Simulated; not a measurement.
Rows from a G0W0 calculation on BiTeBr (2H monolayer (Janus)) (G0W0 on PBE, plane waves, PAW; 3×3×1 mesh, 295 empty bands, screening to 42 eV), in eV. Spin-orbit coupling is left out.

| row | Σx | Σc | Vxc | Z |
| --- | --- | --- | --- | --- |
| A | -16.29 | 1.74 | -14.35 | 0.71 |
| B | -9.23 | -3.09 | -12.88 | 0.74 |
| C | -10.04 | -3.23 | -13.89 | 0.72 |
| D | -17.19 | 2.31 | -14.61 | 0.69 |
| E | -9.77 | -3.03 | -13.41 | 0.73 |
| F | -9.06 | -2.71 | -12.19 | 0.73 |

**Question.** Which rows are filled states and which are empty ones, and how can one tell?

Filled: A and D. Empty: B, C, E and F. The sign of Σc tells: for a filled state bare exchange, which holds its interaction with itself, lies below Vxc (Σx − Vxc is -1.9 eV or lower here) and screening gives part back as a positive Σc. For an empty state Σx lies above Vxc (+3.1 eV or more) and the Coulomb hole leaves Σc negative.

The run (G0W0, PBE, BiTeBr, 3 atoms, k-mesh 3×3×1, cutoff 420 eV, 295 empty bands, screening cutoff 42 eV, contour deformation) took 21 s on 8 threads of Arm Neoverse V2, shared host.

[Runs of the session that timed out or met a known fault of the program may be left out.]

[Cells called generated may have been cut or substituted from an entry of the Crystallography Open Database or the Materials Project.]

[Hosts, paths, dates, database ids (printed as entryN), source tags and the programs' standing remarks are cut or masked in the printed files.]
